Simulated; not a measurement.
# I(V) of Co(0001) / 3 layers graphene / Co(0001)

How does Co(0001) / 3 layers graphene / Co(0001) conduct as the bias rises, and where does the voltage fall?

Main program and level: unnamed code; plane-wave DFT, PBE+D3(BJ), PAW files, collinear spin; relaxation of a short slab with its lowest layers held, in the first sound run; inputs show where later runs differ.

### 1. The starting structure

The cell holds 14 atoms: 8 Co and 6 C. Cell: a = 2.505 Å, b = 2.505 Å, c = 38.168 Å, α = 90.0°, β = 90.0°, γ = 120.0°. It derives from C and Co. Vacuum lies along c.

Structure file:

```cif
data_structure
_symmetry_space_group_name_H-M 'P 1'
_symmetry_Int_Tables_number 1
_cell_length_a 2.5054
_cell_length_b 2.5054
_cell_length_c 38.1679
_cell_angle_alpha 90.000
_cell_angle_beta 90.000
_cell_angle_gamma 120.000
_cell_volume 207.48
loop_
_atom_site_label
_atom_site_type_symbol
_atom_site_fract_x
_atom_site_fract_y
_atom_site_fract_z
_atom_site_occupancy
Co1 Co 0.33333 0.66667 0.15720 1
Co2 Co 0.00000 0.00000 0.21077 1
Co3 Co 0.33333 0.66667 0.26434 1
Co4 Co 0.00000 0.00000 0.31791 1
C5 C 0.00000 0.00000 0.37293 1
C6 C 0.33333 0.66667 0.37293 1
C7 C 0.00000 0.00000 0.46070 1
C8 C 0.66667 0.33333 0.46070 1
C9 C 0.00000 0.00000 0.54847 1
C10 C 0.33333 0.66667 0.54847 1
Co11 Co 0.00000 0.00000 0.60349 1
Co12 Co 0.33333 0.66667 0.65706 1
Co13 Co 0.00000 0.00000 0.71063 1
Co14 Co 0.33333 0.66667 0.76420 1
```

### 2. Relaxing the junction's middle

The distances at the junction aren't known in advance. A short slab of four layers a side finds them cheaply; its lowest layers are held. D3(BJ) dispersion is added in case the barrier binds weakly; it also acts between the metal's atoms, where it tends to overbind.

Input file input.yaml:

```yaml
crystal:
  lattice:
    - [2.5054, 0.0, 0.0]
    - [-1.2527, 2.1697400466, 0.0]
    - [0.0, 0.0, 38.1679]
  atoms:
    - { symbol: Co, position: [0.3333333333, 0.6666666667, 0.1572001603], spin: 2.0 }
    - { symbol: Co, position: [0.0, 0.0, 0.210770045], spin: 2.0 }
    - { symbol: Co, position: [0.3333333333, 0.6666666667, 0.2643399296], spin: 2.0 }
    - { symbol: Co, position: [0.0, 0.0, 0.3179098143], spin: 2.0 }
    - { symbol: C, position: [0.0, 0.0, 0.3729298704] }
    - { symbol: C, position: [0.3333333333, 0.6666666667, 0.3729298704] }
    - { symbol: C, position: [0.0, 0.0, 0.4606999599] }
    - { symbol: C, position: [0.6666666667, 0.3333333333, 0.4606999599] }
    - { symbol: C, position: [0.0, 0.0, 0.5484700494] }
    - { symbol: C, position: [0.3333333333, 0.6666666667, 0.5484700494] }
    - { symbol: Co, position: [0.0, 0.0, 0.6034901056], spin: 2.0 }
    - { symbol: Co, position: [0.3333333333, 0.6666666667, 0.6570599902], spin: 2.0 }
    - { symbol: Co, position: [0.0, 0.0, 0.7106298748], spin: 2.0 }
    - { symbol: Co, position: [0.3333333333, 0.6666666667, 0.7641997595], spin: 2.0 }
magnetization:
  spin_polarized: true
kpoints:
  mp_grid: { grid: [12, 12, 1] }
hamiltonian:
  xc: pbe
  dispersion: d3bj
scf:
  occupations: { method: fermi_dirac, width: 0.1 }
relax:
  f_tol: 0.03
  max_steps: 80
  constraints: [{ sites: [0, 1] }]
output:
  write_potential: true
  write_density: true
  volumetric_format: npy
```

On the command line:

```
> dft run input.yaml --threads 4 --pin off --max-ram 15360MiB --backend cpu --events-out ev --progress --plain --runs-dir out
```

Numbers of over 12 decimals in the logs are rounded to 6 here.

What it wrote:

```text
Warning: crystal.symmetry: narrowed to the stabiliser of the relax constraints — unitary ops 12 → 6; lowered at sites 0, 1, 12, 13 (the operations that carried what is held of a site onto what its image site leaves free; the constrained walk keeps no symmetry that its constraints do not admit)
Engine: dft, aarch64-unknown-linux-gnu
Pseudopotentials: kind: paw
Pseudopotential: Co, paw, valence charge 17, recommended cutoff 420 eV (normal), Co.paw
Pseudopotential: C, paw, valence charge 4, recommended cutoff 420 eV (normal), C.paw
Functional definition: PBE
  parameter kappa = 0.804
  parameter beta = 0.066725
  exchange = pbe_x(kappa = kappa, mu = beta*pi^2/3)
  correlation = pbe_c(beta = beta)
Crystal: 14 atoms, lattice volume = 207.483 Å³
Basis set: ecut = 420 eV, 4033 PW (Γ), exchange–correlation on 36×36×512 points (8 copies of the dense FFT grid, shifted against one another)
Bands: 106, of which v1, the nominal top of the filled ones, is band 80 counted from 1 (79 counted from 0)
Symmetry: 6 space group operations
k-points: 19 of 144 (time reversal used)
Non-local potential: Co, projectors of the file, l = 0: 3, l = 1: 2, l = 2: 3, l = 3: 1
Non-local potential: C, projectors of the file, l = 0: 2, l = 1: 2, l = 2: 1
PAW form: soft (Blöchl's): semilocal exchange-correlation on the pseudo side does not see the compensation charge
PAW one-centre angular grid: Co, 590 points (default); XC on 64 Gauss nodes
PAW one-centre angular grid: C, 110 points (default); XC on 64 Gauss nodes
Starting moments: Σ|m| = 16 μB on 8 of 14 sites
Initial wavefunctions: pseudopotential atomic-orbital guess
Functional: x = pbe(κ = 0.804, μ = 0.219515), c = pbe(β = 0.066725)
SCF iter   1: F=—  HF=-42514.187480 eV  |F-HF|=—  |Δ(HF+E_count)|=         —  Δρ=5.69e-2 (↑3.62e-2 ↓5.69e-2)  dr2=1.60e1  dr2_m=5.72e-1  M=14.668 μB ∫|m|=15.365 μB  β_m=0.30  ethr=3.10e-3  ⟨swp⟩=7.1  Hψ=16769  notcnv=0  defer=113
Mixer restart at iter 1: flushing history
preconditioner: auto → LDOS  [metal: Δε(μ)=0.085 eV  Ē_g=9.069 eV  σ=0.100 eV  W_gap=0.21  n_scr=30 (ndim 8)  ℏωp=25.3 eV  f_vac=0.308  D(μ)=7.85/eV (n_scr^D=30)]
spin=Collinear: LDOS preconditioning applied to the charge; magnetization (m = ρ↑ − ρ↓) channel mixes plain (no charge-response kernel on spin).
SCF iter   2: F=—  HF=-42511.452032 eV  |F-HF|=—  |Δ(HF+E_count)|=    2.74e0  Δρ=2.54e-2 (↑2.48e-2 ↓2.54e-2)  dr2=4.24e0  dr2_m=3.61e-1  M=14.574 μB ∫|m|=15.433 μB  β_m=0.38  ethr=3.10e-3  ⟨swp⟩=2.5  Hψ=7057  notcnv=0  defer=330
SCF iter   3: F=—  HF=-42513.831009 eV  |F-HF|=—  |Δ(HF+E_count)|=    2.38e0  Δρ=1.43e-2 (↑1.12e-2 ↓1.43e-2)  dr2=1.61e0  dr2_m=9.20e-2  M=14.251 μB ∫|m|=15.353 μB  β_m=0.46  ethr=2.65e-3  ⟨swp⟩=2.1  Hψ=6519  notcnv=0  defer=336
SCF iter   4: F=—  HF=-42515.142188 eV  |F-HF|=—  |Δ(HF+E_count)|=    1.31e0  Δρ=6.41e-3 (↑5.15e-3 ↓6.41e-3)  dr2=4.73e-1  dr2_m=3.42e-2  M=13.800 μB ∫|m|=15.183 μB  β_m=0.62  ethr=1.01e-3  ⟨swp⟩=2.5  Hψ=6943  notcnv=0  defer=355
SCF iter   5: F=—  HF=-42515.530516 eV  |F-HF|=—  |Δ(HF+E_count)|=   3.88e-1  Δρ=4.13e-3 (↑3.46e-3 ↓4.13e-3)  dr2=9.00e-2  dr2_m=2.41e-2  M=13.422 μB ∫|m|=14.976 μB  β_m=0.78  ethr=2.95e-4  ⟨swp⟩=2.0  Hψ=5921  notcnv=0  defer=357
SCF iter   6: F=—  HF=-42515.593958 eV  |F-HF|=—  |Δ(HF+E_count)|=         —  Δρ=4.58e-3 (↑4.58e-3 ↓3.48e-3)  dr2=7.42e-2  dr2_m=1.73e-2  M=13.138 μB ∫|m|=14.730 μB  β_m=0.78  ethr=5.62e-5  ⟨swp⟩=2.1  Hψ=7615  notcnv=0  defer=362
SCF iter   7: F=—  HF=-42515.586812 eV  |F-HF|=—  |Δ(HF+E_count)|=   7.15e-3  Δρ=2.61e-3 (↑2.61e-3 ↓2.05e-3)  dr2=5.19e-2  dr2_m=4.48e-4  M=13.092 μB ∫|m|=14.685 μB  β_m=0.62  ethr=4.64e-5  ⟨swp⟩=2.3  Hψ=7937  notcnv=0  defer=363
SCF iter   8: F=—  HF=-42515.578185 eV  |F-HF|=—  |Δ(HF+E_count)|=   8.63e-3  Δρ=5.92e-4 (↑5.92e-4 ↓3.81e-4)  dr2=4.92e-3  dr2_m=1.26e-4  M=13.101 μB ∫|m|=14.692 μB  β_m=0.60  ethr=3.24e-5  ⟨swp⟩=2.2  Hψ=6215  notcnv=0  defer=362
SCF iter   9: F=—  HF=-42515.577818 eV  |F-HF|=—  |Δ(HF+E_count)|=   3.67e-4  Δρ=3.05e-4 (↑3.05e-4 ↓2.02e-4)  dr2=5.20e-4  dr2_m=9.15e-5  M=13.107 μB ∫|m|=14.690 μB  β_m=0.54  ethr=3.07e-6  ⟨swp⟩=2.3  Hψ=5659  notcnv=0  defer=361
SCF iter  10: F=—  HF=-42515.577777 eV  |F-HF|=—  |Δ(HF+E_count)|=   4.12e-5  Δρ=2.22e-4 (↑1.68e-4 ↓2.22e-4)  dr2=1.21e-4  dr2_m=6.78e-5  M=13.106 μB ∫|m|=14.687 μB  β_m=0.77  ethr=3.25e-7  ⟨swp⟩=2.1  Hψ=5735  notcnv=0  defer=360
SCF iter  11: F=—  HF=-42515.577865 eV  |F-HF|=—  |Δ(HF+E_count)|=   8.77e-5  Δρ=1.19e-4 (↑1.09e-4 ↓1.19e-4)  dr2=1.35e-4  dr2_m=2.44e-6  M=13.103 μB ∫|m|=14.684 μB  β_m=0.63  ethr=7.54e-8  ⟨swp⟩=2.1  Hψ=6077  notcnv=0  defer=362
SCF iter  12: F=—  HF=-42515.577839 eV  |F-HF|=—  |Δ(HF+E_count)|=   2.54e-5  Δρ=4.12e-5 (↑4.12e-5 ↓2.97e-5)  dr2=4.41e-6  dr2_m=1.54e-6  M=13.102 μB ∫|m|=14.683 μB  β_m=0.71  ethr=7.54e-8  ⟨swp⟩=2.1  Hψ=5669  notcnv=0  defer=363
SCF iter  13: F=—  HF=-42515.577841 eV  |F-HF|=—  |Δ(HF+E_count)|=   1.55e-6  Δρ=6.58e-5 (↑3.55e-5 ↓6.58e-5)  dr2=2.79e-5  dr2_m=7.27e-7  M=13.103 μB ∫|m|=14.683 μB  β_m=0.55  ethr=2.75e-9  ⟨swp⟩=2.9  Hψ=8213  notcnv=0  defer=362
SCF iter  14: F=-42515.577837 eV  HF=-42515.577840 eV  |F-HF|=2.50e-6  |Δ(HF+E_count)|=   1.23e-6  Δρ=1.93e-5 (↑8.36e-6 ↓1.93e-5)  dr2=3.04e-6  dr2_m=1.28e-7  M=13.103 μB ∫|m|=14.683 μB  ethr=2.75e-9  ⟨swp⟩=9.4  Hψ=31290  notcnv=0
SCF 1 converged in 14 iterations: F = -42515.577837 eV  dr2 = 3.04e-6
  greatest PAW one-centre occupation: 1.002 electrons in one spin orbital (limit 2), on the Co atom at site 10 (counted from 0), in its partial waves of l = 1
relax step   1: F+E_penalty+E_count = -42515.57783710 eV  Δ(F+E_penalty+E_count) = +0.000e0 eV  max|allowed force component| = 6.872e-1 eV/Å  Δτ_max = 0.0000 Å  (14 SCF iters, dr2 threshold 2.25e-5 eV, accepted)
Initial density: handed on by an earlier stage of this run
Starting moments: Σ|m| = 16 μB on 8 of 14 sites; this step starts from the density that it was given
Initial wavefunctions: those handed on with the density
iter 1 solved again at ethr=2.69e-4 eV; its pass at ethr=3.10e-3 eV (dr2=4.30e-1 eV) is discarded
SCF iter   1: F=—  HF=-42515.716578 eV  |F-HF|=—  |Δ(HF+E_count)|=         —  Δρ=7.37e-3 (↑6.15e-3 ↓7.37e-3)  dr2=3.75e-1  dr2_m=3.70e-2  M=13.036 μB ∫|m|=14.596 μB  β_m=0.30  ethr=2.69e-4  ⟨swp⟩=1.6  Hψ=14752  notcnv=0  defer=340
preconditioner: auto → LDOS  [metal: Δε(μ)=0.030 eV  Ē_g=8.915 eV  σ=0.100 eV  W_gap=0.07  n_scr=30 (ndim 8)  ℏωp=25.3 eV  f_vac=0.350  D(μ)=7.99/eV (n_scr^D=32)]
spin=Collinear: LDOS preconditioning applied to the charge; magnetization (m = ρ↑ − ρ↓) channel mixes plain (no charge-response kernel on spin).
[...]
SCF iter   3: F=—  HF=-42515.726113 eV  |F-HF|=—  |Δ(HF+E_count)|=   1.31e-3  Δρ=1.35e-3 (↑1.35e-3 ↓1.22e-3)  dr2=1.39e-2  dr2_m=1.51e-3  M=12.938 μB ∫|m|=14.472 μB  β_m=0.46  ethr=3.83e-5  ⟨swp⟩=2.0  Hψ=5572  notcnv=0  defer=356
SCF iter   4: F=—  HF=-42515.726239 eV  |F-HF|=—  |Δ(HF+E_count)|=   1.26e-4  Δρ=6.28e-4 (↑5.74e-4 ↓6.28e-4)  dr2=4.97e-4  dr2_m=4.47e-4  M=12.939 μB ∫|m|=14.474 μB  β_m=0.50  ethr=8.69e-6  ⟨swp⟩=2.0  Hψ=5380  notcnv=0  defer=358
SCF iter   5: F=—  HF=-42515.726446 eV  |F-HF|=—  |Δ(HF+E_count)|=   2.07e-4  Δρ=3.11e-4 (↑3.11e-4 ↓2.66e-4)  dr2=4.36e-4  dr2_m=9.28e-5  M=12.938 μB ∫|m|=14.474 μB  β_m=0.54  ethr=3.10e-7  ⟨swp⟩=3.0  Hψ=8077  notcnv=0  defer=354
SCF iter   6: F=—  HF=-42515.726476 eV  |F-HF|=—  |Δ(HF+E_count)|=   3.08e-5  Δρ=1.20e-4 (↑1.20e-4 ↓1.11e-4)  dr2=4.56e-5  dr2_m=1.16e-5  M=12.938 μB ∫|m|=14.474 μB  β_m=0.50  ethr=2.72e-7  ⟨swp⟩=2.0  Hψ=5255  notcnv=0  defer=356
SCF iter   7: F=—  HF=-42515.726468 eV  |F-HF|=—  |Δ(HF+E_count)|=   8.84e-6  Δρ=3.82e-5 (↑3.82e-5 ↓2.64e-5)  dr2=1.69e-5  dr2_m=1.27e-6  M=12.938 μB ∫|m|=14.474 μB  β_m=0.49  ethr=2.85e-8  ⟨swp⟩=2.1  Hψ=7009  notcnv=0  defer=354
SCF iter   8: F=—  HF=-42515.726470 eV  |F-HF|=—  |Δ(HF+E_count)|=   1.96e-6  Δρ=1.65e-5 (↑1.65e-5 ↓1.27e-5)  dr2=7.41e-6  dr2_m=2.52e-7  M=12.938 μB ∫|m|=14.474 μB  β_m=0.47  ethr=1.06e-8  ⟨swp⟩=1.9  Hψ=4732  notcnv=0  defer=354
SCF iter   9: F=—  HF=-42515.726470 eV  |F-HF|=—  |Δ(HF+E_count)|=   1.15e-7  Δρ=7.23e-6 (↑7.23e-6 ↓6.16e-6)  dr2=3.05e-7  dr2_m=4.28e-8  M=12.938 μB ∫|m|=14.474 μB  β_m=0.48  ethr=4.63e-9  ⟨swp⟩=1.9  Hψ=4805  notcnv=0  defer=354
SCF iter  10: F=—  HF=-42515.726470 eV  |F-HF|=—  |Δ(HF+E_count)|=   2.10e-8  Δρ=3.76e-6 (↑2.15e-6 ↓3.76e-6)  dr2=3.21e-8  dr2_m=1.20e-8  M=12.938 μB ∫|m|=14.474 μB  β_m=0.67  ethr=1.91e-10  ⟨swp⟩=2.3  Hψ=6352  notcnv=0  defer=354
SCF iter  11: F=-42515.726470 eV  HF=-42515.726470 eV  |F-HF|=3.50e-8  |Δ(HF+E_count)|=   3.15e-8  Δρ=2.29e-6 (↑2.23e-6 ↓2.29e-6)  dr2=4.54e-8  dr2_m=9.22e-10  M=12.938 μB ∫|m|=14.474 μB  ethr=2.01e-11  ⟨swp⟩=7.8  Hψ=27351  notcnv=0
SCF 7 converged in 11 iterations: F = -42515.726470 eV  dr2 = 4.54e-8
relax step   7: F+E_penalty+E_count = -42515.72646975 eV  Δ(F+E_penalty+E_count) = -4.854e-4 eV  max|allowed force component| = 1.324e-2 eV/Å  Δτ_max = 0.0571 Å  (11 SCF iters, accepted)
NSCF: frozen V_eff on 19 k-points
the band table was solved once a step of the walk had ended and its energy, with any forces and stress, was formed, with the checks that follow a solve (21594 applications of the Hamiltonian). They found nothing against the state; the energy, forces and stress were not computed again (output.eigenvalues in the input reference)
WARN: The output density's exchange-correlation potential varies sharply where the density is thin. Do not read a vacuum level from v_tot or v_xc, or from such a field of the output density. On a cell that repeats whose density bears no net charge and no dipole along the vacuum's axis use v_es (v_loc + v_h of the components); under efield.dipole_correction with no amplitude use v_es + v_field, which holds any externa [...]
an SCF from antiferromagnetic starting moments (-2.00, -2.00, -2.00, -2.00, 0.00, 0.00, 0.00, 0.00, 0.00, 0.00, 2.00, 2.00, 2.00, 2.00 Bohr magnetons, atom by atom) was not made, so that it is not known whether that order lies lower: the deck asks for what bars it, or types moments that do (magnetization.spin_polarized, in the input reference, names some of the keys), or the run goes by scf.lower_state_search: light, the default, which as a rule tries one only behind a close that has lost an order of both signs, or on which an open d or half-filled 4f shell of a PAW file has lost a moment that was set nearer to Hund's than to what is left; [rest of the remark cut]
SCF converged after 11 iterations
Magnetization: 12.9384 μB (86.4692 up, 73.5308 down)
Absolute magnetization: 14.4786 μB (∫|ρ↑−ρ↓|, with the PAW one-centre terms)
Spin contamination: 0.2992 ħ² per cell (⟨S²⟩ above its minimum at these occupations)
Per-site moments (μB) at R_I (Å): [(1.802957, 1.033141), (1.740287, 1.019032), (1.675794, 0.994660), (1.528341, 0.863681), (-0.033048, 0.596734), (0.031631, 0.596734), (-0.00104722, 0.596679), (0.00026772, 0.596679), (-0.032923, 0.596730), (0.031679, 0.596730), (1.534842, 0.863665), (1.685182, 0.993698), (1.729472, 0.997449), (1.774982, 0.997449)]
Free energy (F): -42515.726470 eV
Harris-Foulkes:  -42515.726470 eV  (|F-HF|=3.50e-8)
Internal energy: -42515.472985 eV  (E = F + TS)
E sigma→0 (E₀):  -42515.599727 eV
Entropy (-TS):   -0.253485 eV (-18.106 meV/atom)
Fermi energy:    8.259872 eV
--- Per-component energies (eV) ---
  E_band       = -3414.948724
  E_kinetic    = 4170.024522
  E_local      = -271743.704687  (includes V_loc(G=0)·N_el)
  E_nonlocal   = 3805.241460
  E_hartree    = 133153.525170
  E_xc         = -1556.674653
  E_vxc        = -1993.700258  (∫ρ·V_xc dr)
  E_paw        = -12723.363917  (= ΣΔE_a)
  E_vpaw       = -3959.912030  (= ΣTr[D̂ρ^β])
  E_aug_tail   = 0.000639  (compensation charges beyond the density's cutoff)
  E_ewald      = 102383.197836
  E_disp       = -3.719354  (pairwise vdW)
  E_smearing   = -0.253485  (= −TS)
  E_closure    = -0.000000  (closes the sum)
  Σ components = -42515.726470   (vs F -42515.726470, Δ=0.00e0)
--- Forces (eV/Å), atoms counted from 1 ---
  atom   1  Co     0.00000000     0.00000000     0.57516921
  atom   2  Co    -0.00000000     0.00000000    -0.56963954
  atom   3  Co     0.00000000    -0.00000000     0.00603723
  atom   4  Co    -0.00000000    -0.00000000     0.00606919
  atom   5  C     -0.00000000    -0.00000000    -0.01324276
  atom   6  C      0.00000000     0.00000000    -0.00545889
  atom   7  C      0.00000000     0.00000000     0.00336654
  atom   8  C      0.00000000    -0.00000000    -0.00122102
  atom   9  C     -0.00000000    -0.00000000    -0.00072314
  atom  10  C      0.00000000     0.00000000     0.00704310
  atom  11  Co     0.00000000    -0.00000000     0.00089183
  atom  12  Co    -0.00000000    -0.00000000    -0.00302740
  atom  13  Co    -0.00000000     0.00000000    -0.00262771
  atom  14  Co     0.00000000     0.00000000    -0.00269494
  max |Σ_I F_I| component: 5.83e-5 eV/Å
--- Band table (eV; the first three rows and the last of 38) ---
  k-point 0 ↑: bands = [... 76 lower, 6.4054, 6.4054, 6.8001, 6.8001, 6.8196, 6.8196, 7.1698, 7.1698, ... 22 higher]
  k-point 1 ↑: bands = [... 76 lower, 6.3622, 6.3705, 6.6857, 6.7292, 6.7787, 6.7962, 6.9618, 6.9833, ... 22 higher]
  k-point 2 ↑: bands = [... 76 lower, 6.4064, 6.4166, 6.4520, 6.5028, 6.7535, 6.7604, 7.0392, 7.0466, ... 22 higher]
  k-point 18 ↓: bands = [... 76 lower, 8.8165, 8.9924, 9.0065, 9.0449, 9.1076, 9.2142, 9.2357, 9.2531, ... 22 higher]
--- Relaxed structure (7 steps of the walk, 7 accepted, 0 SCFs on fresh bases) ---
  F+E_penalty+E_count = -42515.72646975 eV   max|allowed force component| = 1.324e-2 eV/Å
  atoms:
    - { symbol: Co, position: [0.333333, 0.666667, 0.157200] }
    - { symbol: Co, position: [5.286776307661905e-18, -3.965082231150328e-17, 0.210770] }
    - { symbol: Co, position: [0.333333, 0.666667, 0.263238] }
    - { symbol: Co, position: [-2.7693197947454327e-18, -3.965082231150328e-17, 0.313785] }
    - { symbol: C, position: [-3.087949576149156e-18, -3.965082231150328e-17, 0.368642] }
    - { symbol: C, position: [0.333333, 0.666667, 0.368123] }
    - { symbol: C, position: [-5.3623665192268116e-18, -3.965082231150328e-17, 0.455247] }
    - { symbol: C, position: [0.666667, 0.333333, 0.455251] }
    - { symbol: C, position: [-7.315681958492587e-18, -3.965082231150328e-17, 0.542017] }
    - { symbol: C, position: [0.333333, 0.666667, 0.542517] }
    - { symbol: Co, position: [-7.636351299460466e-18, -3.965082231150329e-17, 0.596873] }
    - { symbol: Co, position: [0.333333, 0.666667, 0.647343] }
    - { symbol: Co, position: [-1.5022745234085618e-17, -3.965082231150329e-17, 0.700231] }
    - { symbol: Co, position: [0.333333, 0.666667, 0.750998] }
```

Wall time 4.6 min (4 threads of Arm Neoverse V1, shared host); peak memory 1.2 GiB; 17 min of CPU time.

Step by step:

```tsv
step	energy less that of the first step (eV)	largest force component (eV/Å)
1	0.0000	0.6872
2	-0.1066	0.3680
3	-0.1419	0.0931
4	-0.1453	0.0430
5	-0.1467	0.0226
6	-0.1481	0.0275
7	-0.1486	0.0132
```

The atoms that moved most (Å):

```tsv
atom	dx	dy	dz	length
Co14	0.000	0.000	-0.504	0.504
Co13	0.000	0.000	-0.397	0.397
Co12	0.000	0.000	-0.371	0.371
Co11	0.000	0.000	-0.253	0.253
C9	0.000	0.000	-0.246	0.246
C10	0.000	0.000	-0.227	0.227
C7	0.000	0.000	-0.208	0.208
C8	0.000	0.000	-0.208	0.208
```

Numbers from this step:

```
free energy             : -42515.7265 eV
energy at zero smearing : -42515.5997 eV
Fermi energy            : 8.260 eV
magnetization           : 12.94 μB
absolute magnetization  : 14.48 μB
```

The largest force component on a free atom ends at 0.013 eV/Å, under the tolerance of 0.03, after 7 steps.

(Continued in part 2 of 3.)

[Logs are printed without paths, hosts, clocks, repeated set-up lines and the standing remarks that a program may print on its own settings, such as how far it seeks lower states.]

[Hosts, paths, dates, database ids (printed as entryN), source tags and the programs' standing remarks are cut or masked in the printed files.]
